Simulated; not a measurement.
## Simulated STM of Ta2CF2 MXene, 2 layers, AB: cost of one run

Plane-wave DFT, PBE-D3(BJ), built-in PAW; Tersoff-Hamann images. The cell holds 10 atoms.

input.yaml reads:

```yaml
crystal:
  lattice:
    - [3.1744352963, 0.0, 0.0]
    - [-1.5872176481, 2.7491416093, 0.0]
    - [0.0, 0.0, 29.825160456]
  atoms:
    - { symbol: F, position: [0.3333333333, 0.6666666667, 0.2849942756] }
    - { symbol: Ta, position: [0.6666666667, 0.3333333333, 0.3323577546] }
    - { symbol: C, position: [0.0, 0.0, 0.3692592679] }
    - { symbol: Ta, position: [0.3333333333, 0.6666666667, 0.406151665] }
    - { symbol: F, position: [0.6666666667, 0.3333333333, 0.4532465555] }
    - { symbol: F, position: [0.6666666667, 0.3333333333, 0.5467534445] }
    - { symbol: Ta, position: [0.0, 0.0, 0.593848335] }
    - { symbol: C, position: [0.3333333333, 0.6666666667, 0.6307407321] }
    - { symbol: Ta, position: [0.6666666667, 0.3333333333, 0.6676422454] }
    - { symbol: F, position: [0.0, 0.0, 0.7150057244] }
kpoints:
  mp_grid: { grid: [24, 24, 1] }
hamiltonian:
  xc: pbe
  dispersion: d3bj
scf:
  occupations: { method: fermi_dirac, width: 0.05 }
  convergence: { dr2_threshold: 1.0e-09 }
  n_extra_bands: 18
efield:
  axis: 3
  dipole_correction: true
  ramp_position: 0.97
  ramp_width: 0.04
output:
  band_densities: [{ e_range: [-1.5, 0] }, { e_range: [0, 1.5] }]
  write_potential: true
  write_density: true
  volumetric_format: npy
basis:
  ecutwfc: "600 eV"
```

On the command line:

```console
$ dft run input.yaml --threads 2 --pin off --max-ram 3072MiB --backend cpu --events-out ev --progress --plain --runs-dir out
```

For reference, a run of the same kind (10 atoms, 5 k-points, 62 bands and 8,687 plane waves; 10 SCF cycles) took 18 s and 0.68 GiB on the same hardware.

Q: Estimate wall time and peak memory on 2 threads of Arm Neoverse N1, shared host.

A cutoff of 600 eV is a sphere of radius 12.5 Å⁻¹, so a cell of 260 Å³ holds about V·G³/6π² = 8,686 plane waves. At two electrons a band, the 88 electrons need 44 bands, and 18 more are carried. Symmetry cuts the 24×24×1 mesh from 576 to 61 points. The run has 61 k-points, 62 bands and 8,687 plane waves. Taking the work of a cycle as k-points × spins × bands × plane waves, that is 12 times the reference, or 3.7 min at the reference's 10 cycles. The run needed 9 SCF cycles, which makes it about 3.3 min. One copy of the wavefunctions takes 0.49 GiB at 16 bytes a coefficient, against 0.04 GiB in the reference; grids, projectors and work arrays come on top. Measured: about 3.5 min, with a peak of 1.9 GiB. The estimate holds within 25 %.

[Logs are printed without paths, hosts, clocks, repeated set-up lines and the standing remarks that a program may print on its own settings, such as how far it seeks lower states.]

[Hosts, paths, dates, database ids (printed as entryN), source tags and the programs' standing remarks are cut or masked in the printed files.]
